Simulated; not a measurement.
# Simulated STM of Pt(100)-(2x1)-Ag, hollow site, part 3 of 3

Wanted: filled- and empty-state images of Pt(100)-(2x1)-Ag, hollow site.

Plane-wave DFT, PBE, built-in PAW (the session's first sound run).

So far, work function, upper face (eV): step 2 (relaxing the slab) 4.24; step 3 (images and spectra) 4.23.

### Step 4. Another functional: hamiltonian.xc = "rpbe"

This step: plane-wave DFT, RPBE, built-in PAW; Tersoff-Hamann images, but for the change named below.

The geometry is kept and the functional is RPBE; other changes against the main runs: but for the change named below files.

Input file input.yaml:

```yaml
crystal:
  lattice:
    - [5.5437171645, 0.0, 0.0]
    - [0.0, 2.7718585823, 0.0]
    - [0.0, 0.0, 24.9705367732]
  atoms:
    - { symbol: Pt, position: [0.25, 0.5, 0.3404011727] }
    - { symbol: Pt, position: [0.75, 0.5, 0.3404011727] }
    - { symbol: Pt, position: [0.0, 0.0, 0.4188936784] }
    - { symbol: Pt, position: [0.5, 0.0, 0.4188936784] }
    - { symbol: Pt, position: [0.25, 0.5, 0.4997151969] }
    - { symbol: Pt, position: [0.75, 0.5, 0.499979946] }
    - { symbol: Pt, position: [-0.0068006073, 0.0, 0.580026127] }
    - { symbol: Pt, position: [0.5068006073, 0.0, 0.580026127] }
    - { symbol: Ag, position: [0.25, 0.5, 0.659837343] }
kpoints:
  mp_grid: { grid: [12, 22, 1] }
hamiltonian:
  xc: rpbe
scf:
  occupations: { method: fermi_dirac, width: 0.05 }
  convergence: { dr2_threshold: 1.0e-09 }
  n_extra_bands: 20
efield:
  axis: 3
  dipole_correction: true
  ramp_position: 0.97
  ramp_width: 0.06
output:
  band_densities: [{ e_range: [-1.0, 0] }, { e_range: [0, 1.0] }]
  write_potential: true
  write_density: true
  volumetric_format: npy
```

Run with:

```
$ dft run input.yaml --threads 4 --pin off --max-ram 6144MiB --backend cpu --events-out ev --progress --plain --runs-dir out
```

Numbers of over 12 decimals in the logs are rounded to 6 here.

Output:

```text
[...]
Crystal: 9 atoms, lattice volume = 383.707 Å³
Basis set: ecut = 420 eV, 7561 PW (Γ)
Bands: 102, of which v1, the nominal top of the filled ones, is band 82 counted from 1 (81 counted from 0)
Symmetry: 4 space group operations
[...]
k-points: 84 of 264
[...]
SCF iter   1: F=—  HF=-107890.262259 eV  |F-HF|=—  |Δ(HF+E_count)|=         —  Δρ=1.04e-2  dr2=3.88e0  ethr=1.77e-3  p=0.104 e·Å  D=4.90e-2 V/Å  ΔV_dip=-1.22 eV  dr2_dipole=7.55e-1  V_vac-E_F(+/−)=3.86/5.08 eV  ⟨swp⟩=7.8  Hψ=35664  notcnv=0  defer=557
[...]
SCF iter  14: F=-107890.182512 eV  HF=-107890.182512 eV  |F-HF|=1.60e-10  |Δ(HF+E_count)|=   1.19e-9  Δρ=2.96e-7  dr2=8.03e-10  ethr=1.00e-12  p=0.123 e·Å  D=5.81e-2 V/Å  ΔV_dip=-1.45 eV  dr2_dipole=1.19e-11  V_vac-E_F(+/−)=4.05/5.50 eV  ⟨swp⟩=14.6  Hψ=33991  notcnv=0
SCF 1 converged in 14 iterations: F = -107890.182512 eV  dr2 = 8.03e-10
[...]
SCF converged after 14 iterations
Free energy (F): -107890.182512 eV
[...]
Internal energy: -107890.053713 eV  (E = F + TS)
E sigma→0 (E₀):  -107890.118112 eV
Entropy (-TS):   -0.128798 eV (-14.311 meV/atom)
Fermi energy:    5.020588 eV
Dipole field:    D = 0.058057 V/Å  (p = 0.123110 e·Å, saw-weighted, corrected)
Work function:   Φ+ = 4.0477 eV   Φ− = 5.4974 eV
[...]
--- Band table (eV; the first three rows and the last of 84) ---
  k-point 0: bands = [... 78 lower, 4.3608, 4.8667, 4.9407, 4.9550, 5.1419, 5.2391, 5.2492, 5.9493, ... 16 higher]
  k-point 1: bands = [... 78 lower, 4.5591, 4.6971, 4.8256, 4.8882, 5.0964, 5.1042, 5.2695, 6.1888, ... 16 higher]
  k-point 2: bands = [... 78 lower, 4.6170, 4.7448, 4.7537, 4.8072, 5.0153, 5.1260, 5.3082, 6.5592, ... 16 higher]
  k-point 83: bands = [... 78 lower, 5.1241, 5.1442, 5.1692, 7.6120, 7.6381, 7.6643, 7.7109, 8.1848, ... 16 higher]
--- Band densities, each state counted as filled ---
  window                                       electrons  max residual (eV)  cut levels
  e_range: [-1, 0]                             14.333333             5.4e-6           0
  e_range: [0, 1]                               6.818182             4.9e-4           0
```

Elapsed: 43 s, on 4 threads of AMD EPYC 9R45 (Zen 5), shared host; peak memory 3.4 GiB.

This step gave:

```yaml
energy_at_zero_smearing: -107890.1181 eV
work_function_upper_face: 4.048 eV
work_function_lower_face: 5.497 eV
dipole_along_the_normal: 0.1231 e·Å
decay_constant_at_minus_1_v: 1.129 Å⁻¹
decay_constant_at_plus_1_v: 0.9839 Å⁻¹
step_between_the_vacuum_levels: -1.450 eV
```

Tip height over the top atom over a1 and a2. Constant current at the density 4.845e-05 e/Å^3, sample bias -1 V.

Ten even steps from '0' (2.96 Å) to '9' (3.73 Å):
```
67899999876531000135
67899999876531000135
67899999876531000135
67899999876531000135
67899999876532000235
67899999876532000235
67899999876532000235
67899999876532000235
67899999876532000235
67899999876532000235
67899999876532000235
67899999876532000235
67899999876532000235
67899999876532000235
67899999876532000235
67899999876531000135
67899999876531000135
67899999876531000135
67899999876531000135
67899999876531000135
```
Columns: a1 from 0 to 0.95; rows upwards: a2 from 0 to 0.95.

Tip height over the top atom over a1 and a2. Constant current at the density 1.882e-04 e/Å^3, sample bias +1 V.

Values in Å, 12 rows by 16 columns, each cell a mean:
```
3.49 3.61 3.69 3.74 3.76 3.74 3.68 3.59 3.44 3.27 3.08 2.90 2.82 2.93 3.11 3.30
3.49 3.61 3.69 3.75 3.76 3.74 3.68 3.59 3.44 3.27 3.08 2.90 2.83 2.93 3.12 3.31
3.49 3.61 3.70 3.75 3.76 3.74 3.69 3.60 3.45 3.28 3.09 2.91 2.83 2.94 3.12 3.31
3.50 3.62 3.70 3.75 3.77 3.74 3.69 3.60 3.45 3.28 3.09 2.91 2.83 2.94 3.12 3.31
3.50 3.62 3.70 3.75 3.77 3.75 3.69 3.60 3.45 3.29 3.09 2.91 2.84 2.94 3.13 3.32
3.50 3.62 3.70 3.75 3.77 3.75 3.69 3.60 3.45 3.29 3.10 2.91 2.84 2.94 3.13 3.32
3.50 3.62 3.70 3.75 3.77 3.75 3.69 3.60 3.45 3.29 3.09 2.91 2.84 2.94 3.13 3.32
3.50 3.62 3.70 3.75 3.77 3.74 3.69 3.60 3.45 3.28 3.09 2.91 2.83 2.94 3.13 3.31
3.50 3.61 3.70 3.75 3.77 3.74 3.69 3.60 3.45 3.28 3.09 2.91 2.83 2.94 3.12 3.31
3.49 3.61 3.70 3.75 3.76 3.74 3.68 3.59 3.44 3.28 3.08 2.90 2.83 2.93 3.12 3.31
3.49 3.61 3.69 3.74 3.76 3.74 3.68 3.59 3.44 3.27 3.08 2.90 2.83 2.93 3.11 3.30
3.49 3.61 3.69 3.74 3.76 3.74 3.68 3.59 3.44 3.27 3.08 2.90 2.82 2.93 3.11 3.30
```
Columns: a1 from 0 to 0.95; rows upwards: a2 from 0 to 0.95.

The work function comes to 4.05 eV, -0.19 eV from the first level.

### Step 5. Another functional: hamiltonian.xc = "r2scan"

This step: plane-wave DFT, r2SCAN, built-in PAW; Tersoff-Hamann images, but for the change named below.

The geometry is kept and the functional is r2SCAN; other changes against the main runs: but for the change named below files and cutoff 420 → 500.

input.yaml, as its differences from that of step 4:

```diff
@@ -18,3 +18,3 @@
 hamiltonian:
-  xc: rpbe
+  xc: r2scan
 scf:
```

Output:

```text
[...]
Crystal: 9 atoms, lattice volume = 383.707 Å³
Basis set: ecut = 500 eV, 9673 PW (Γ), exchange–correlation on 180×96×768 points (64 copies of the dense FFT grid, shifted against one another)
Bands: 102, of which v1, the nominal top of the filled ones, is band 82 counted from 1 (81 counted from 0)
Symmetry: 4 space group operations
[...]
k-points: 84 of 264
[...]
SCF iter   1: F=—  HF=-107894.731177 eV  |F-HF|=—  |Δ(HF+E_count)|=         —  Δρ=1.27e-2  dr2=3.41e0  dr2_τ=1.27e-1  ethr=1.77e-3  p=0.104 e·Å  D=4.90e-2 V/Å  ΔV_dip=-1.22 eV  dr2_dipole=9.12e-1  V_vac-E_F(+/−)=4.34/5.56 eV  ⟨swp⟩=7.8  Hψ=35853  notcnv=0  defer=590
[...]
SCF iter  19: F=-107894.725100 eV  HF=-107894.725100 eV  |F-HF|=8.73e-11  |Δ(HF+E_count)|=  1.75e-10  Δρ=1.25e-7  dr2=2.59e-10  dr2_τ=8.02e-12  ethr=1.00e-12  p=0.135 e·Å  D=6.36e-2 V/Å  ΔV_dip=-1.59 eV  dr2_dipole=1.77e-13  V_vac-E_F(+/−)=4.15/5.74 eV  ⟨swp⟩=4.9  Hψ=22181  notcnv=0
SCF 1 converged in 19 iterations: F = -107894.725100 eV  dr2 = 2.59e-10
[...]
SCF converged after 19 iterations
an eigenvalue changed by more than its tolerance at an iteration that met the thresholds in force, so the SCF went on 2 times, its first undamped step at iteration 15: the last check found none over its tolerance
Free energy (F): -107894.725100 eV
[...]
Internal energy: -107894.607623 eV  (E = F + TS)
E sigma→0 (E₀):  -107894.666361 eV
Entropy (-TS):   -0.117477 eV (-13.053 meV/atom)
Fermi energy:    4.780084 eV
Dipole field:    D = 0.063630 V/Å  (p = 0.134928 e·Å, saw-weighted, corrected)
Work function:   Φ+ = 4.1476 eV   Φ− = 5.7365 eV
[...]
--- Band table (eV; the first three rows and the last of 84) ---
  k-point 0: bands = [... 78 lower, 4.0912, 4.5966, 4.6566, 4.6813, 4.8463, 5.0152, 5.0247, 5.8632, ... 16 higher]
  k-point 1: bands = [... 78 lower, 4.3104, 4.4345, 4.5649, 4.5881, 4.8088, 4.8764, 5.0404, 6.0686, ... 16 higher]
  k-point 2: bands = [... 78 lower, 4.3310, 4.4546, 4.4826, 4.5500, 4.7226, 4.9202, 5.0750, 6.4527, ... 16 higher]
  k-point 83: bands = [... 78 lower, 4.8859, 4.9108, 4.9360, 7.5332, 7.5567, 7.5896, 7.6329, 8.1339, ... 16 higher]
--- Band densities, each state counted as filled ---
  window                                       electrons  max residual (eV)  cut levels
  e_range: [-1, 0]                             13.780303             2.5e-6           0
  e_range: [0, 1]                               6.409091             4.6e-4           0
```

Wall time 1.9 min (4 threads); peak memory 4.9 GiB; 7.6 min of CPU time.

This step gave:

| Property | Result |
| --- | --- |
| energy at zero smearing | -107894.6664 eV |
| work function, upper face | 4.148 eV |
| work function, lower face | 5.736 eV |
| dipole along the normal | 0.1349 e·Å |
| decay constant at -1 V | 1.173 Å⁻¹ |
| decay constant at +1 V | 1.032 Å⁻¹ |
| step between the vacuum levels | -1.589 eV |

Tip height over the top atom over a1 and a2. Constant current at the density 3.503e-05 e/Å^3, sample bias -1 V.

Ten even steps from '0' (3.01 Å) to '9' (3.72 Å):
```
67899999987654210001345
67899999987654210001345
67899999987654210001345
67899999987654210001345
67899999987654210001345
67899999987654210001345
67899999987654210001345
67899999987654210001345
67899999987654210001346
67899999987654210001346
67899999987654210001346
67899999987654210001346
67899999987654210001346
67899999987654210001346
67899999987654210001346
67899999987654210001345
67899999987654210001345
67899999987654210001345
67899999987654210001345
67899999987654210001345
67899999987654210001345
67899999987654210001345
67899999987654210001345
67899999987654210001345
```
Columns: a1 from 0 to 0.978; rows upwards: a2 from 0 to 0.958.

Tip height over the top atom over a1 and a2. Constant current at the density 1.259e-04 e/Å^3, sample bias +1 V.

Ten even steps from '_' (2.91 Å) to '@' (3.75 Å):
```
**##%%@@@@@@@@@@@@%%##**++==::..______..--==**
**##%%@@@@@@@@@@@@%%##**++==::..______..--==**
**##%%@@@@@@@@@@@@%%##**++==::..______..--==**
**##%%@@@@@@@@@@@@%%##**++==::..______..--==**
**##%%@@@@@@@@@@@@%%##**++==::..______..--==**
**##%%@@@@@@@@@@@@%%##**++==::..______..--==**
**##%%@@@@@@@@@@@@%%##**++==::..______..--==**
**##%%@@@@@@@@@@@@%%%%**++==::..______..--==**
**##%%@@@@@@@@@@@@%%%%##++==::..______..--==**
**##%%@@@@@@@@@@@@%%%%##++==::..______..--==**
**##%%@@@@@@@@@@@@%%%%##++==::..______..--==**
**##%%@@@@@@@@@@@@%%%%##++==::..______..--==**
**##%%@@@@@@@@@@@@%%%%##++==::..______..--==**
**##%%@@@@@@@@@@@@%%%%##++==::..______..--==**
**##%%@@@@@@@@@@@@%%%%##++==::..______..--==**
**##%%@@@@@@@@@@@@%%%%**++==::..______..--==**
**##%%@@@@@@@@@@@@%%##**++==::..______..--==**
**##%%@@@@@@@@@@@@%%##**++==::..______..--==**
**##%%@@@@@@@@@@@@%%##**++==::..______..--==**
**##%%@@@@@@@@@@@@%%##**++==::..______..--==**
**##%%@@@@@@@@@@@@%%##**++==::..______..--==**
**##%%@@@@@@@@@@@@%%##**++==::..______..--==**
**##%%@@@@@@@@@@@@%%##**++==::..______..--==**
**##%%@@@@@@@@@@@@%%##**++==::..______..--==**
```
Columns: a1 from 0 to 0.978; rows upwards: a2 from 0 to 0.958.

The work function comes to 4.15 eV, -0.09 eV from the first level.

### Step 6. The same run with other settings

This step: plane-wave DFT, PBE, built-in PAW; Tersoff-Hamann images.

A run with a changed input: it repeats the earlier run that gave the images with kpoints.mp_grid.grid from [12, 22, 1] to [3, 6, 1]; its output block differs too.

input.yaml, as its differences from that of step 5:

```diff
@@ -16,5 +16,5 @@
 kpoints:
-  mp_grid: { grid: [12, 22, 1] }
+  mp_grid: { grid: [3, 6, 1] }
 hamiltonian:
-  xc: r2scan
+  xc: pbe
 scf:
```

Output:

```text
[...]
Crystal: 9 atoms, lattice volume = 383.707 Å³
Basis set: ecut = 420 eV, 7561 PW (Γ)
Bands: 102, of which v1, the nominal top of the filled ones, is band 82 counted from 1 (81 counted from 0)
Symmetry: 4 space group operations
[...]
k-points: 8 of 18
[...]
SCF iter   1: F=—  HF=-107771.778036 eV  |F-HF|=—  |Δ(HF+E_count)|=         —  Δρ=1.16e-2  dr2=4.17e0  ethr=1.77e-3  p=0.104 e·Å  D=4.90e-2 V/Å  ΔV_dip=-1.22 eV  dr2_dipole=6.83e-1  V_vac-E_F(+/−)=3.92/5.15 eV  ⟨swp⟩=7.9  Hψ=3332  notcnv=0  defer=53
[...]
SCF iter  15: F=-107771.688499 eV  HF=-107771.688499 eV  |F-HF|=1.89e-10  |Δ(HF+E_count)|=   1.09e-9  Δρ=2.77e-7  dr2=6.15e-10  ethr=1.00e-12  p=0.122 e·Å  D=5.76e-2 V/Å  ΔV_dip=-1.44 eV  dr2_dipole=2.99e-12  V_vac-E_F(+/−)=4.12/5.56 eV  ⟨swp⟩=15.1  Hψ=3035  notcnv=0
SCF 1 converged in 15 iterations: F = -107771.688499 eV  dr2 = 6.15e-10
[...]
SCF converged after 15 iterations
Free energy (F): -107771.688499 eV
[...]
Internal energy: -107771.525202 eV  (E = F + TS)
E sigma→0 (E₀):  -107771.606851 eV
Entropy (-TS):   -0.163297 eV (-18.144 meV/atom)
Fermi energy:    4.939271 eV
Dipole field:    D = 0.057549 V/Å  (p = 0.122034 e·Å, saw-weighted, corrected)
Work function:   Φ+ = 4.1183 eV   Φ− = 5.5554 eV
[...]
--- Band table (eV; the first three rows and the last of 8) ---
  k-point 0: bands = [... 78 lower, 4.2873, 4.7968, 4.8622, 4.9150, 5.0879, 5.1525, 5.1638, 5.8561, ... 16 higher]
  k-point 1: bands = [... 78 lower, 4.4754, 4.4914, 4.8933, 4.9317, 4.9613, 5.2213, 5.5106, 7.1647, ... 16 higher]
  k-point 2: bands = [... 78 lower, 4.7312, 4.8515, 4.9917, 5.0400, 5.1618, 5.2103, 6.9662, 7.9350, ... 16 higher]
  k-point 7: bands = [... 78 lower, 4.9640, 5.1550, 5.1944, 7.1554, 7.2812, 7.5989, 7.6159, 7.7592, ... 16 higher]
--- Band densities, each state counted as filled ---
  window                                       electrons  max residual (eV)  cut levels
  e_range: [-1, 0]                             14.000000             4.0e-6           0
  e_range: [0, 1]                               6.333333             8.0e-5           0
```

Elapsed: 4.2 s, on 4 threads; peak memory 1.2 GiB.

```csv
quantity,this run,earlier run,difference
"work function, upper face (eV)",4.118,4.234,-0.12
"work function, lower face (eV)",5.555,5.664,-0.11
dipole along the normal (e·Å),0.1220,0.1214,6.6e-4
decay constant at -1 V (Å⁻¹),1.174,1.161,0.013
"corrugation at -1 V, setpoint from 3.5 Å (Å)",0.6920,0.7781,-0.086
decay constant at +1 V (Å⁻¹),0.9850,1.020,-0.035
"corrugation at +1 V, setpoint from 3.5 Å (Å)",0.8079,0.9588,-0.15
```

What moves beyond 0.01 in its unit (for the dipole 0.5 % and 5e-5 e·Å, for corrugations under 0.1 Å a tenth of their size): corrugation at +1 V, setpoint from 3.5 Å (-0.151 Å), work function, upper face (-0.116 eV), work function, lower face (-0.108 eV), corrugation at -1 V, setpoint from 3.5 Å (-0.0861 Å) and decay constant at +1 V (-0.035 Å⁻¹), among others.

The change shows in the results, which are not taken further.

### Step 7. A changed input: basis.xc_grid = 2

Another changed input: it repeats the earlier run that gave the images with basis.xc_grid to 2; its output block differs too.

input.yaml, as its differences from that of step 6:

```diff
@@ -16,3 +16,3 @@
 kpoints:
-  mp_grid: { grid: [3, 6, 1] }
+  mp_grid: { grid: [12, 22, 1] }
 hamiltonian:
@@ -33 +33,3 @@
   volumetric_format: npy
+basis:
+  xc_grid: 2
```

Output:

```text
[...]
Crystal: 9 atoms, lattice volume = 383.707 Å³
Basis set: ecut = 420 eV, 7561 PW (Γ), exchange–correlation on 80×40×360 points (8 copies of the dense FFT grid, shifted against one another)
Bands: 102, of which v1, the nominal top of the filled ones, is band 82 counted from 1 (81 counted from 0)
Symmetry: 4 space group operations
[...]
k-points: 84 of 264
[...]
SCF iter   1: F=—  HF=-107771.674685 eV  |F-HF|=—  |Δ(HF+E_count)|=         —  Δρ=1.04e-2  dr2=4.04e0  ethr=1.77e-3  p=0.104 e·Å  D=4.90e-2 V/Å  ΔV_dip=-1.22 eV  dr2_dipole=6.38e-1  V_vac-E_F(+/−)=3.91/5.14 eV  ⟨swp⟩=7.8  Hψ=35837  notcnv=0  defer=568
[...]
SCF iter  15: F=-107771.581171 eV  HF=-107771.581171 eV  |F-HF|=1.11e-9  |Δ(HF+E_count)|=   3.36e-9  Δρ=1.15e-7  dr2=1.28e-10  ethr=1.00e-12  p=0.121 e·Å  D=5.72e-2 V/Å  ΔV_dip=-1.43 eV  dr2_dipole=9.78e-13  V_vac-E_F(+/−)=4.23/5.66 eV  ⟨swp⟩=3.2  Hψ=20109  notcnv=0
SCF 1 converged in 15 iterations: F = -107771.581171 eV  dr2 = 1.28e-10
[...]
SCF converged after 15 iterations
[...]
Free energy (F): -107771.581171 eV
[...]
Internal energy: -107771.451982 eV  (E = F + TS)
E sigma→0 (E₀):  -107771.516576 eV
Entropy (-TS):   -0.129189 eV (-14.354 meV/atom)
Fermi energy:    4.873644 eV
Dipole field:    D = 0.057240 V/Å  (p = 0.121377 e·Å, saw-weighted, corrected)
Work function:   Φ+ = 4.2346 eV   Φ− = 5.6639 eV
[...]
--- Band table (eV; the first three rows and the last of 84) ---
  k-point 0: bands = [... 78 lower, 4.2159, 4.7225, 4.7972, 4.8142, 5.0009, 5.0938, 5.1040, 5.7868, ... 16 higher]
  k-point 1: bands = [... 78 lower, 4.4096, 4.5512, 4.6810, 4.7470, 4.9453, 4.9630, 5.1247, 6.0322, ... 16 higher]
  k-point 2: bands = [... 78 lower, 4.4733, 4.5994, 4.6118, 4.6613, 4.8737, 4.9712, 5.1638, 6.4131, ... 16 higher]
  k-point 83: bands = [... 78 lower, 4.9783, 4.9981, 5.0231, 7.4513, 7.4769, 7.5040, 7.5499, 8.0202, ... 16 higher]
--- Band densities, each state counted as filled ---
  window                                       electrons  max residual (eV)  cut levels
  e_range: [-1, 0]                             14.333333             2.5e-6           0
  e_range: [0, 1]                               6.818182             4.4e-4           0
```

The job ended after 46 s (4 threads; peak memory 3.4 GiB).

Numbers from this step:

```yaml
energy_at_zero_smearing: -107771.5166 eV
work_function_upper_face: 4.235 eV
work_function_lower_face: 5.664 eV
dipole_along_the_normal: 0.1214 e·Å
decay_constant_at_minus_1_v: 1.160 Å⁻¹
decay_constant_at_plus_1_v: 1.019 Å⁻¹
step_between_the_vacuum_levels: -1.429 eV
```

Tip height over the top atom over a1 and a2. Constant current at the density 4.070e-05 e/Å^3, sample bias -1 V.

Ten even steps from '0' (2.95 Å) to '9' (3.73 Å):
```
67899999876531000135
67899999876531000135
67899999876531000135
67899999876532000235
67899999876532000235
67899999876532000235
67899999876532000235
67899999876532000235
67899999876532000235
67899999876532000235
67899999876532000235
67899999876532000235
67899999876532000235
67899999876532000235
67899999876532000235
67899999876532000235
67899999876531000135
67899999876531000135
67899999876531000135
67899999876531000135
```
Columns: a1 from 0 to 0.95; rows upwards: a2 from 0 to 0.95.

Tip height over the top atom over a1 and a2. Constant current at the density 1.496e-04 e/Å^3, sample bias +1 V.

Ten even steps from '0' (2.81 Å) to '9' (3.77 Å):
```
67899999876532000235
67899999876532000235
67899999876532000235
67899999876532000235
68899999886532000235
68899999886532000235
68899999886532000235
68899999886532000235
68899999886532000235
68899999886532000235
68899999886532000235
68899999886532000235
68899999886532000235
68899999886532000235
68899999886532000235
67899999876532000235
67899999876532000235
67899999876532000235
67899999876532000235
67899999876532000235
```
Columns: a1 from 0 to 0.95; rows upwards: a2 from 0 to 0.95.

```csv
quantity,this run,earlier run,difference
"work function, upper face (eV)",4.235,4.234,7.2e-5
"work function, lower face (eV)",5.664,5.664,5.7e-5
dipole along the normal (e·Å),0.1214,0.1214,-1.2e-6
decay constant at -1 V (Å⁻¹),1.160,1.161,-0.0011
"corrugation at -1 V, setpoint from 3.5 Å (Å)",0.7802,0.7781,0.0021
decay constant at +1 V (Å⁻¹),1.019,1.020,-0.0012
"corrugation at +1 V, setpoint from 3.5 Å (Å)",0.9613,0.9588,0.0025
```

Nothing in the table moves by 0.01 in its unit (for the dipole 0.5 % and 5e-5 e·Å). The run took 15 SCF cycles against 14.

### Step 8. Results

```json
{"work function": "4.23 eV", "filled states, sample bias -0.3 V, setpoint the mean density at 3.5 Å": "corrugation 0.81 Å, highest over Ag", "filled states, sample bias -1 V, setpoint the mean density at 3.5 Å": "corrugation 0.78 Å, highest over Ag", "filled states, sample bias -2 V, setpoint the mean density at 3.5 Å": "corrugation 0.79 Å, highest over Ag", "empty states, sample bias +0.3 V, setpoint the mean density at 3.5 Å": "corrugation 0.83 Å, highest over Ag", "empty states, sample bias +1 V, setpoint the mean density at 3.5 Å": "corrugation 0.96 Å, highest over Ag", "empty states, sample bias +2 V, setpoint the mean density at 3.5 Å": "corrugation 1.0 Å, highest over Ag"}
```

What this shows: The bright spots lie over Ag in the filled states and over Ag in the empty states, with corrugations from 0.78 to 1.0 Å. Between 3 and 5 Å the density falls as exp(−2κz) with κ from 0.91 to 1.20 Å⁻¹, so the current drops by a factor of 6.2 to 11 per ångström. The Tersoff-Hamann model takes an s-wave tip and leaves out forces between tip and sample. The in-plane cell was held at the value typed in, not relaxed. Spin-orbit coupling is left out, which matters for the bands of elements this heavy.

[Logs are printed without paths, hosts, clocks, repeated set-up lines and the standing remarks that a program may print on its own settings, such as how far it seeks lower states.]

[Hosts, paths, dates, database ids (printed as entryN), source tags and the programs' standing remarks are cut or masked in the printed files.]
